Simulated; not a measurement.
# OCH3 on Zr(0001), fcc start, 2x2 cell: work function, bands and core levels, part 2 of 2

Wanted: core-level shifts and unfolded surface bands for OCH3 on Zr(0001), fcc start, 2x2 cell.

DFT, PBE, plane-wave PAW, default files, scalar-relativistic.

So far, work function, upper face (eV): step 2 (the clean face) 4.16; step 3 (relaxation) 3.00.

**4. Bands by layer (continued)**

Peaks of A(k,E) at the labelled points: for each region the eleven nearest the zero at most, each over 6 % of that point's highest, less those above the energy where the solved bands run out; weight and spread sum the levels within three half widths or 0.3 eV, so near peaks share levels. Peaks of the spectral function, the first 40 of 114 rows:

```tsv
point	weight on	E (eV)	A (1/eV)	weight near the peak	rms spread of levels (eV)
K	total	-4.94	1.452	0.513	0.052
K	total	-4.9	1.462	0.513	0.052
K	total	-1.84	3.687	1.016	0.052
K	total	-1.34	8.998	3.501	0.117
K	total	-1.04	5.951	4.184	0.218
K	total	-0.76	6.476	2.617	0.134
K	total	0.06	10.82	4.462	0.118
K	total	0.78	1.531	0.578	0.121
K	total	1	1.6	0.57	0.114
K	total	1.78	3.847	1.176	0.067
K	top	-1.84	0.149	0.038	0.04
K	top	-1.4	0.138	0.035	0.038
K	top	-0.94	0.298	0.108	0.113
K	top	-0.7	0.193	0.14	0.2
K	top	-0.46	0.221	0.066	0.117
K	top	-0.14	0.685	0.205	0.086
K	top	0.38	0.322	0.085	0.064
K	top	0.78	0.355	0.162	0.122
K	top	1	0.375	0.159	0.113
K	top	1.58	0.112	0.06	0.137
K	middle	-1.84	2.534	0.712	0.051
K	middle	-1.34	5.07	1.895	0.117
K	middle	-1.02	3.563	1.546	0.156
K	middle	-0.7	2.752	1.072	0.135
K	middle	0.04	4.084	1.333	0.108
K	middle	0.78	0.625	0.257	0.121
K	middle	1	0.704	0.253	0.113
K	middle	1.76	1.837	0.565	0.073
K	bottom	-1.82	0.741	0.197	0.055
K	bottom	-1.74	0.717	0.197	0.055
K	bottom	-1.3	3.172	1.312	0.128
K	bottom	-1.06	1.465	1.606	0.247
K	bottom	-0.76	3.112	0.817	0.083
K	bottom	0.12	6.179	2.549	0.089
K	bottom	1.76	0.902	0.247	0.043
Γ	total	-4.92	2.089	1.407	0.117
Γ	total	-4.28	3.947	0.964	0
Γ	total	-3.36	3.904	0.933	0
Γ	total	-2.98	3.949	0.95	0.022
Γ	total	-0.3	4.025	1.803	0.142
```

The DOS has structure finer than the step of the table below, so its rows give means over 2 eV, whole bins alone (the curve runs from -29.5 to 1.52 eV). Peaks (eV: height): total -27.2: 87.4, -26.8: 101, -0.8: 28.8, 0.9: 34.4; Zr 4d -1.9: 20.5, -0.8: 25.2, 0.2: 25.3, 0.9: 30.1; Zr 5s -4.0: 2.99, -3.2: 5.23, -2.7: 6.59, -0.8: 2.40; O 2p -13.8: 0.811, -8.4: 6.44, -4.9: 6.43; Zr 5p* -21.9: 0.342, -8.3: 0.349, -0.7: 1.12, 1.0: 2.17.

* holds the states left over by the projection beside any projected weight of its own. Table of DOS by E, zero at the Fermi level; means over each step; 7 of 10 lines; values in states/eV/cell:

```tsv
E (eV)	total	Zr 4d	Zr 5s	O 2p	Zr 5p*	C 2p	H 1s
-28	15.7	0.166	0.134	0.0141	0	0.00498	0.00145
-26	32.3	0.215	0.124	0.00615	0	4.2e-4	8.5e-5
-24	0	0	0	0	0	0	0
-22	1.000	0.0372	0.0222	0.0237	0.0479	0.0784	0.0322
-20	0	0	0	0	0	0	0
-18	0	0	0	0	0	0	0
-16	0	0	0	0	0	0	0
-14	1.00	0.0159	0.00466	0.113	0.00520	0.0382	0.297
-12	0	0	0	0	0	0	0
-10	0	0	0	0	0	0	0
-8	3.00	0.113	0.0523	1.10	0.0597	1.16	0.497
-6	0.685	0.0611	0.131	0.296	0.00906	0.0859	0.102
-4	4.11	0.540	2.23	0.770	0.0986	0.214	0.255
-2	17.1	13.5	3.08	0.0632	0.416	0.00935	0.00605
0	25.5	22.1	1.87	0.0532	1.47	0.0113	0.0309
```

Simulated valence spectra by photon energy, shown to 13 eV, since a deeper line would dwarf them at some energies; the 100 % can be that line's tail at the edge; this run's widths, added to any smearing of the DOS itself: Gaussian 0.35 eV, Lorentzian 0.05 eV plus 0.03 an eV of depth. Table of intensity by binding energy, zero at the Fermi level; values in % of the maximum within 13 eV:

```tsv
binding energy (eV)	21.2 eV	100 eV	600 eV	1486.7 eV	5414.7 eV
-1.0	0.762	0.203	0.912	1.12	1.94
-0.5	1.90	0.310	2.06	2.29	3.18
0.0	45.5	3.58	45.7	46.3	48.0
0.5	78.8	6.42	79.1	79.8	83.3
1.0	94.3	7.24	94.2	94.0	90.0
1.5	64.9	5.39	65.1	65.6	67.1
2.0	73.0	8.39	74.5	77.0	98.6
2.5	46.1	7.16	49.3	54.3	95.0
3.0	14.8	4.64	18.0	22.8	62.7
3.5	4.39	3.69	6.54	10.1	39.2
4.0	2.78	5.17	4.24	7.31	33.0
4.5	8.18	25.0	4.16	5.42	21.1
5.0	27.7	88.0	8.78	7.48	18.3
5.5	3.55	10.6	1.57	1.81	4.98
6.0	1.07	2.82	0.738	1.07	2.86
6.5	0.876	2.18	0.634	0.981	2.59
7.0	1.18	2.93	0.657	0.991	2.57
7.5	2.84	7.05	0.906	1.14	2.76
8.0	19.4	47.5	3.41	2.56	4.43
8.5	30.7	82.4	5.92	4.12	6.49
9.0	4.49	12.4	1.32	1.47	3.35
9.5	1.27	3.49	0.734	1.16	3.04
10.0	0.631	1.82	0.648	1.15	3.12
10.5	0.388	1.24	0.642	1.19	3.27
11.0	0.268	1.02	0.669	1.26	3.47
11.5	-	1.01	0.725	1.36	3.72
12.0	-	1.22	0.824	1.50	4.04
12.5	-	1.92	1.04	1.74	4.53
```

Maxima picked by a test of local sharpness, so broad peaks and shoulders can be missing; peaks within 0.45 eV of a curve's cut are left out. Valence peaks, by row:

```tsv
photon energy (eV)	binding energy (eV)	height (% of the maximum within 13 eV)	main shell	its share (%)
21.2	8.3	38.69	C 2p	45.27
21.2	4.9	29.7	O 2p	49.06
21.2	1.95	74.16	Zr 4d	98.77
21.2	0.85	100	Zr 4d	99.27
100	26.8	38.4	Zr 4p	95.56
100	21.85	35.97	O 2s	83.5
100	13.75	32.06	C 2s	53.33
100	8.35	100	O 2p	74.47
100	4.9	94.53	O 2p	89.55
100	2.05	8.499	O 2p	34.2
100	0.8	7.876	Zr 4d	48.24
600	26.8	470.7	Zr 4p	99.49
600	21.85	19.07	O 2s	66.52
600	13.75	8.144	C 2s	50.09
600	8.35	6.933	O 2p	50.51
600	4.9	9.418	O 2p	42.27
600	1.95	75.48	Zr 4d	94.84
600	0.85	100	Zr 4d	97.14
1487	26.8	1050	Zr 4p	99.75
1487	21.9	25.38	O 2s	49.82
1487	13.75	8.256	C 2s	42.66
1487	8.35	4.649	Zr 4d	31.19
1487	4.9	8.022	Zr 4d	41.63
1487	1.95	77.74	Zr 4d	88.87
1487	0.85	100	Zr 4d	93.96
5415	26.8	3055	Zr 4p	99.82
5415	21.95	56.59	Zr 4p	60.53
5415	13.75	14.57	C 2s	33.49
5415	8.35	7.03	Zr 4p	33.68
5415	2.1	100	Zr 5s	50.77
5415	0.8	98.92	Zr 4d	68.05
```

The planar mean, electrostatic potential oscillates, so the rows of the table below give means over windows of 2.57 Å about each position, cut where the curve ends. Its maxima inside the range that stand out by 2 % of the span (Å: eV): 1.4: 4.20, 8.9: -0.117, 11.4: 0.211, 14.0: -0.890, 17.3: 2.20. Its minima: 7.4: -18.0, 10.1: -17.9, 12.7: -17.8, 15.3: -17.9, 18.1: -0.536.

From the Fermi level. The planar mean, electrostatic potential by z; means over each step:

```tsv
z (Å)	planar mean, electrostatic potential (eV)
1.28	4.04
3.85	4.14
6.42	-4.55
8.99	-8.19
11.56	-7.63
14.13	-9.25
16.70	-2.53
19.27	2.13
21.84	3.00
24.41	3.12
```

The intensity has structure finer than the step of the table below, so its rows give means over 1 eV, whole bins alone (the curve runs from -29.5 to 1.43 eV). Peaks (eV: height): C K -8.3: 98.7, -4.9: 30.0; C K, E along x -8.3: 120, -4.9: 44.9; C K, E along y -8.3: 120, -4.9: 44.9; C K, E along z -21.9: 12.4, -8.4: 65.5; O K -8.4: 87.9, -4.9: 98.1.

Shapes are the site's partial DOS without matrix elements, which overweights lines from ligand s bands. Intensity against emission energy less the core level's binding energy, zero at the Fermi level; means over each step; 7 of 9 lines; values in % of the unpolarised maximum:

```tsv
emission energy less the core level's binding energy (eV)	C K	C K, E along x	C K, E along y	C K, E along z	O K	O K, E along x	O K, E along y
-28	0.145	0.0258	0.0258	0.383	0.349	0.335	0.335
-27	0.198	0.0413	0.0413	0.513	0.698	0.800	0.799
-26	0.0919	0.0255	0.0255	0.225	0.251	0.285	0.285
-25	0.0986	0.0231	0.0231	0.249	0.113	0.0952	0.0952
-24	0.178	0.0249	0.0249	0.483	0.115	0.0616	0.0616
-23	0.608	0.0279	0.0279	1.77	0.252	0.0532	0.0532
-22	3.11	0.0318	0.0318	9.25	0.986	0.0524	0.0524
-21	1.09	0.0368	0.0368	3.19	0.408	0.0554	0.0554
-20	0.246	0.0431	0.0431	0.652	0.150	0.0612	0.0612
-19	0.135	0.0512	0.0512	0.302	0.127	0.0696	0.0696
-18	0.110	0.0619	0.0619	0.206	0.141	0.0812	0.0812
-17	0.114	0.0765	0.0765	0.190	0.184	0.0971	0.0971
-16	0.147	0.0969	0.0969	0.248	0.291	0.119	0.119
-15	0.294	0.127	0.127	0.628	0.758	0.151	0.151
-14	1.82	0.174	0.174	5.12	5.12	0.200	0.200
-13	0.816	0.254	0.254	1.94	2.19	0.278	0.278
-12	0.434	0.407	0.407	0.488	0.758	0.422	0.422
-11	0.699	0.764	0.764	0.567	1.00	0.740	0.740
-10	1.82	2.02	2.02	1.41	2.41	1.79	1.79
-9	20.7	21.5	21.5	19.0	23.9	15.2	15.2
-8	52.4	64.1	64.1	29.1	47.4	40.7	40.7
-7	3.42	4.24	4.24	1.77	4.54	4.52	4.52
-6	1.93	2.62	2.62	0.558	5.81	7.99	7.99
-5	17.7	26.4	26.4	0.346	60.7	90.6	90.6
-4	2.12	2.99	2.99	0.370	8.89	13.0	13.0
-3	0.590	0.567	0.567	0.636	2.70	3.77	3.77
-2	0.623	0.321	0.321	1.23	3.32	4.62	4.62
-1	0.397	0.323	0.323	0.545	2.14	2.61	2.61
0	0.249	0.213	0.213	0.304	0.993	1.28	1.28
```

Window up to 1.5 eV. Shell moments, by row:

```tsv
element	shell	occupied states an atom	centre of occupied part (eV)	rms width of occupied part (eV)	centre up to the window's top (eV)	rms width up to the window's top (eV)
H	1s	0.8019	-8.922	4.076	-8.655	4.324
C	2s	1.061	-15.15	3.904	-14.55	4.88
C	2p	3.183	-8.477	3.679	-8.42	3.738
O	2s	1.646	-20.36	4.542	-20.18	4.909
O	2p	4.821	-7.127	3.4	-6.914	3.597
Zr	5s	0.8476	-3.605	4.967	-2.922	4.83
Zr	4p	5.911	-26.82	0.3257	-26.82	0.3257
Zr	5p*	0.1434	-2.65	4.513	-0.6484	3.419
Zr	4d	3.087	-1.804	3.406	-0.6464	2.874
```

Shapes are the site's partial DOS without matrix elements, which overweights lines from ligand s bands. Emission peaks, by row:

```tsv
line	energy (eV)	height (%)
C K	-8.3	100
C K	-4.9	30.73
C K, E along x	-8.3	120.1
C K, E along x	-4.9	45.92
C K, E along y	-8.3	120.1
C K, E along y	-4.9	45.92
C K, E along z	-21.85	12.45
C K, E along z	-13.75	8.188
C K, E along z	-8.4	66.63
O K	-13.75	7.829
O K	-8.35	88.8
O K	-4.9	100
O K, E along x	-8.3	71.78
O K, E along x	-4.9	149.6
O K, E along y	-8.3	71.78
O K, E along y	-4.9	149.6
O K, E along z	-13.75	23.06
O K, E along z	-8.4	131
Zr L-beta2	-1.05	100
```

Recipe: projected DOS times atomic cross section and asymmetry factor (linear light, 0° from the polarisation), occupied states only, Fermi edge at 77 K, a Lorentzian width of 0.05 eV growing by 0.03 eV per eV of binding energy, and a resolution of 0.35 eV. Each atom is damped by exp[−depth/(λ cos θ)], θ = 0° from the normal, λ from the universal curve. Curves are cut 10 eV under the photon energy, above any shell that the free atom's threshold puts out of reach, or at the lower edge of the window: 11.2 eV at 21.2 eV, 29.5 eV at 100 eV, 29.5 eV at 600 eV, 29.5 eV at 1486.7 eV and 29.5 eV at 5414.7 eV. A star in tables and legends marks shells that hold the states left over by the projection (0.8 % of the filled ones), a stand-in for orbitals that the files don't project on. Matrix elements of the solid and inelastic losses aren't modelled, nor non-dipole terms, which matter above 3 keV.

Share of each shell in the spectrum's area (%), by photon energy:

```tsv
shell	21.2 eV	100 eV	600 eV	1486.7 eV	5414.7 eV
H 1s	3.6	1.7	0.0	0.0	0.0
C 2s	0.0	6.9	0.5	0.2	0.1
C 2p	6.8	7.4	0.1	0.0	0.0
O 2s	0.0	15.5	1.9	1.0	0.6
O 2p	8.1	41.7	0.6	0.1	0.0
Zr 5s	0.2	2.6	1.1	1.4	3.0
Zr 4p	0.0	21.4	76.8	87.8	93.7
Zr 4d	81.2	2.6	19.0	9.4	2.5
```

Cross sections used, in Mb an electron:

```tsv
shell	21.2 eV	100 eV	600 eV	1486.7 eV	5414.7 eV
H 1s	1.9	0.019	6.2e-5	3.0e-6	3.7e-8
C 2s	0.58	0.18	0.0035	3.1e-4	6.8e-6
C 2p	2.7	0.079	2.7e-4	9.8e-6	5.9e-8
O 2s	-	0.26	0.0091	9.4e-4	2.4e-5
O 2p	2.7	0.29	0.0014	6.3e-5	4.6e-7
Zr 5s	0.033	0.016	0.0011	2.2e-4	1.8e-5
Zr 4p	-	0.067	0.012	0.0024	1.1e-4
Zr 4d	5.5	0.029	0.0064	5.6e-4	6.9e-6
```

Regions along c: top from 15.9 to 22.3 Å, middle from 10.5 to 15.3 Å, bottom from 3.5 to 9.9 Å. The top region begins above the slab's first layer, so it holds the added atoms alone, and the space between regions isn't listed.

States with weight above 0.08 nearest the zero at Γ of the zone, within the window kept, -5.2 to 1.8 eV (levels that the program groups as degenerate share a row):

```tsv
E (eV)	weight, total	weight, top	weight, middle	weight, bottom
-0.30	0.89	0.33	0.30	0.22
-0.01	0.92	0.17	0.09	0.65
0.25	0.13	0.02	0.06	0.04
0.52	0.88	0.04	0.24	0.45
0.61	0.98	0.06	0.50	0.38
0.81	0.83	0.02	0.52	0.17
0.81	0.83	0.02	0.52	0.17
0.85	0.88	0.01	0.50	0.18
0.85	0.88	0.01	0.50	0.18
0.90	0.35	0.02	0.17	0.11
```

The largest force component on a free atom is 0.015 eV/Å, so the atoms are at rest for these settings too. At the Fermi level the DOS is 27.21 states/eV a cell, and on the broadened curves Zr 4d holds 86 % of the total there.

**5. Z+1 stand-in on atom 7**

System of this step: Zr15NbH3CO. The cell holds 21 atoms: 3 H, 1 C, 1 O, 15 Zr and 1 Nb. Its edges and angles: a = 6.460 Å, b = 6.460 Å, c = 25.705 Å, α = 90.0°, β = 90.0°, γ = 60.0°. It derives from Zr. Regions: ad, 5 atoms (3 H, 1 C and 1 O); L1, 4 atoms (3 Zr and 1 Nb); L2, 4 atoms (4 Zr); L3, 4 atoms (4 Zr); rest, 4 atoms (4 Zr). Vacuum lies along c.

An atom with a screened core hole acts much like the next element, so total energies with that element on different sites give core-level shifts.

input.yaml

```yaml
crystal:
  lattice:
    - [6.46, 0.0, 0.0]
    - [3.23, 5.5945241084, 0.0]
    - [0.0, 0.0, 25.705]
  atoms:
    - { symbol: H, position: [0.3514156433, 0.0876674342, 0.7121057093] }
    - { symbol: H, position: [0.0608881403, 0.3514317287, 0.7120979248] }
    - { symbol: H, position: [0.087652196, 0.0609033341, 0.7120925962] }
    - { symbol: C, position: [0.1666634844, 0.1666653227, 0.6977682843] }
    - { symbol: O, position: [0.1667064775, 0.1666596021, 0.6415239757] }
    - { symbol: Zr, position: [-0.0014344162, -0.0015985171, 0.5925058555] }
    - { symbol: Nb, position: [0.5030399021, -0.0014369231, 0.5925104444] }
    - { symbol: Zr, position: [-0.0016000793, 0.503030251, 0.5925074672] }
    - { symbol: Zr, position: [0.5000285433, 0.499996545, 0.5879796302] }
    - { symbol: Zr, position: [0.837439718, 0.3311939582, 0.4965035724] }
    - { symbol: Zr, position: [0.3312148269, 0.3313833514, 0.4965070975] }
    - { symbol: Zr, position: [0.8333499889, 0.8333298872, 0.4955261728] }
    - { symbol: Zr, position: [0.3313898551, 0.8374177733, 0.4965057988] }
    - { symbol: Zr, position: [0.0, 0.0, 0.392336121] }
    - { symbol: Zr, position: [0.5, 0.0, 0.392336121] }
    - { symbol: Zr, position: [0.0, 0.5, 0.392336121] }
    - { symbol: Zr, position: [0.5, 0.5, 0.392336121] }
    - { symbol: Zr, position: [0.833333333, 0.333333333, 0.291772029] }
    - { symbol: Zr, position: [0.333333333, 0.333333333, 0.291772029] }
    - { symbol: Zr, position: [0.833333333, 0.833333333, 0.291772029] }
    - { symbol: Zr, position: [0.333333333, 0.833333333, 0.291772029] }
kpoints:
  mp_grid: { grid: [6, 6, 1] }
scf:
  occupations: { method: fermi_dirac, width: 0.05 }
  n_extra_bands: 18
hamiltonian:
  xc: pbe
  pseudopotentials: { kind: paw }
output:
  forces: true
  write_potential: true
  volumetric_format: []
efield:
  axis: 3
  dipole_correction: true
```

The run is started by

```bash
dft run input.yaml --threads 8 --pin off --max-ram 20480MiB --backend cpu --events-out ev --progress --plain --runs-dir out
```

It took 44 s on 8 threads of Arm Neoverse V2, shared host; peak memory 4.9 GiB; 5.8 min of CPU time.

This step gave:

| Quantity | Value |
| --- | --- |
| free energy | -68169.9556 eV |
| energy at zero smearing | -68169.8406 eV |
| smearing term TS | 0.2300 eV |
| Fermi energy | 3.822 eV |

**6. Z+1 stand-in on atom 9**

System of this step: Zr15NbH3CO. The cell holds 21 atoms: 3 H, 1 C, 1 O, 15 Zr and 1 Nb. Cell: a = 6.460 Å, b = 6.460 Å, c = 25.705 Å, α = 90.0°, β = 90.0°, γ = 60.0°. It derives from Zr. Regions: ad, 5 atoms (3 H, 1 C and 1 O); L1, 4 atoms (3 Zr and 1 Nb); L2, 4 atoms (4 Zr); L3, 4 atoms (4 Zr); rest, 4 atoms (4 Zr). Vacuum lies along c.

The same swap on atom 9.

Changes to input.yaml since step 5:

```diff
@@ -12,5 +12,5 @@
     - { symbol: Zr, position: [-0.0014344162, -0.0015985171, 0.5925058555] }
-    - { symbol: Nb, position: [0.5030399021, -0.0014369231, 0.5925104444] }
+    - { symbol: Zr, position: [0.5030399021, -0.0014369231, 0.5925104444] }
     - { symbol: Zr, position: [-0.0016000793, 0.503030251, 0.5925074672] }
-    - { symbol: Zr, position: [0.5000285433, 0.499996545, 0.5879796302] }
+    - { symbol: Nb, position: [0.5000285433, 0.499996545, 0.5879796302] }
     - { symbol: Zr, position: [0.837439718, 0.3311939582, 0.4965035724] }
```

The job ended after 43 s (8 threads; peak memory 4.9 GiB; 5.7 min of CPU time).

Numbers from this step:

| Property | Result |
| --- | --- |
| free energy | -68170.1346 eV |
| energy at zero smearing | -68170.0181 eV |
| smearing term TS | 0.2330 eV |
| Fermi energy | 3.820 eV |

**7. Z+1 stand-in on atom 14**

System of this step: Zr15NbH3CO. The cell holds 21 atoms: 3 H, 1 C, 1 O, 15 Zr and 1 Nb. Cell: a = 6.460 Å, b = 6.460 Å, c = 25.705 Å, α = 90.0°, β = 90.0°, γ = 60.0°. It derives from Zr. Regions: ad, 5 atoms (3 H, 1 C and 1 O); L1, 4 atoms (4 Zr); L2, 4 atoms (4 Zr); L3, 4 atoms (1 Nb and 3 Zr); rest, 4 atoms (4 Zr). Vacuum lies along c.

The same swap on atom 14.

Changes to input.yaml since step 6:

```diff
@@ -14,3 +14,3 @@
     - { symbol: Zr, position: [-0.0016000793, 0.503030251, 0.5925074672] }
-    - { symbol: Nb, position: [0.5000285433, 0.499996545, 0.5879796302] }
+    - { symbol: Zr, position: [0.5000285433, 0.499996545, 0.5879796302] }
     - { symbol: Zr, position: [0.837439718, 0.3311939582, 0.4965035724] }
@@ -19,3 +19,3 @@
     - { symbol: Zr, position: [0.3313898551, 0.8374177733, 0.4965057988] }
-    - { symbol: Zr, position: [0.0, 0.0, 0.392336121] }
+    - { symbol: Nb, position: [0.0, 0.0, 0.392336121] }
     - { symbol: Zr, position: [0.5, 0.0, 0.392336121] }
```

Wall time 45 s (8 threads); peak memory 4.9 GiB.

Numbers from this step:

| Item | Value |
| --- | --- |
| free energy | -68170.1983 eV |
| energy at zero smearing | -68170.0821 eV |
| smearing term TS | 0.2324 eV |
| Fermi energy | 3.839 eV |

**8. Shifts from the Z+1 runs**

An atom with a screened core hole acts like the next element, so the difference of two such total energies is the shift between the two sites; positive is more bound. Shifts count from the last listed atom of each element.

```tsv
atom	region	replaced by	shell meant	free energy (eV)	shift (eV)
Zr7	layer 1	Nb	3d	-68169.956	+0.24
Zr9	layer 1	Nb	3d	-68170.135	+0.06
Zr14	layer 3	Nb	3d	-68170.198	+0.00
```

The stand-in's nearest image is 6.5 Å away. The method gives no absolute levels and the same shift for every shell of an atom.

**9. Results**

| Property | Result |
| --- | --- |
| work function | 3.00 eV (other face 4.20 eV) |
| change from the clean face | -1.15 eV |
| Zr 4d centre of the filled part above −10 eV, from the plotted curve, layer 1 | -1.42 eV |
| Zr 4d centre of the filled part above −10 eV, from the plotted curve, layer 3 | -1.36 eV |
| Zr core shifts among the listed atoms, from the last listed one | +0.00 to +0.24 eV |

The Fermi level of OCH3 on Zr(0001), fcc start, 2x2 cell lies 3.00 eV (other face 4.20 eV) below the vacuum, a change of -1.15 eV from the clean face. Only the strongest levels a point were stored, too few to count surface states. After relaxation O5 stands 1.29 Å above the top layer, bonded to 3 Zr atoms at 2.26 Å. The bare lower face differs from the lower face of the clean 1×1 slab by 0.02 eV, a measure of the error from mesh and slab. Core shifts by the Z+1 route: Zr +0.00 to +0.24 eV. Among the sites run, the most bound Zr 3d level is that of Zr7 (layer 1), bonded to 9 Zr and 1 O; the least bound, 0.24 eV shallower, that of Zr14 (layer 3), bonded to 12 Zr. At 21.2 eV the valence spectrum has its highest listed peaks within 10.8 eV at 0.8 eV (Zr 4d), 1.9 eV (Zr 4d), 4.9 eV (mixed, O 2p leading) and 8.3 eV (mixed, C 2p leading). At 1486.7 eV the valence spectrum has its highest listed peaks within 13 eV at 0.8 eV (Zr 4d) and 1.9 eV (Zr 4d), and the deeper Zr 4p line at 26.8 eV is higher still (without the spin–orbit splitting that a measurement shows). The shell named is the one with most of the intensity, cross sections included, not always the one with most states there. The run has no spin polarisation and ends without a clear gap; with its odd electron count, a magnetic or distorted insulating state may lie lower. The slab's own atoms span 7.7 Å, so bulk bands appear as a few quantum-well levels, and states of the two faces can mix. The program warns of density or levels in the vacuum in some of these runs, so vacuum levels and energy differences can be a little off.

[Logs are printed without paths, hosts, clocks, repeated set-up lines and the standing remarks that a program may print on its own settings, such as how far it seeks lower states.]

[Hosts, paths, dates, database ids (printed as entryN), source tags and the programs' standing remarks are cut or masked in the printed files.]

[Maps of the electrostatic potential energy from the program leave out the sawtooth potential of an applied field or a dipole correction, so their vacuum need not be flat; work functions include it.]
